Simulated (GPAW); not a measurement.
Records of electronic-structure calculations.

**Work function of NbGe2N4 monolayer at several levels**

The cell holds 7 atoms: 4 N, 2 Ge and 1 Nb. Cell: a = 3.043 Å, b = 3.043 Å, c = 25.515 Å, α = 90.0°, β = 90.0°, γ = 120.0°. Vacuum lies along c.

| Property | Result |
| --- | --- |
| method | GPAW, PAW setups; slab in vacuum (and 2 further levels or steps) |
| program | GPAW 26.7.0 |
| settings of one run | mode pw, cutoff 500 eV, PBE, k mesh (12, 12), fermi-dirac smearing, smearing width 0.05 eV, nbands 200, dipole on, probe 6.8 Å, vac 9 Å, collinear spin, starting moments 0 0 0 1 0 0 0 μB |
| cost | 10 runs, 1.6 h in all on 1 thread of Arm Neoverse V1, shared host (the runs of this entry) |
| notes | One magnetic start was tried; another order may lie lower. The layer’s cell and atoms come from the relaxation; spin-orbit coupling and temperature are left out. |
| work function, upper and lower face | 5.659 and 5.679 eV |
| dipole along the normal | 0.0025 e Å, near the numerical noise |

With plane waves and PBE the work function is 5.66 eV on the upper face and 5.68 eV on the lower. Over the sound runs of the table the upper face's work function spans 5.461 (RPBE) to 6.251 eV (LDA).

[Hosts, paths, dates, database ids (printed as entryN), source tags and the programs' standing remarks are cut or masked in the printed files.]
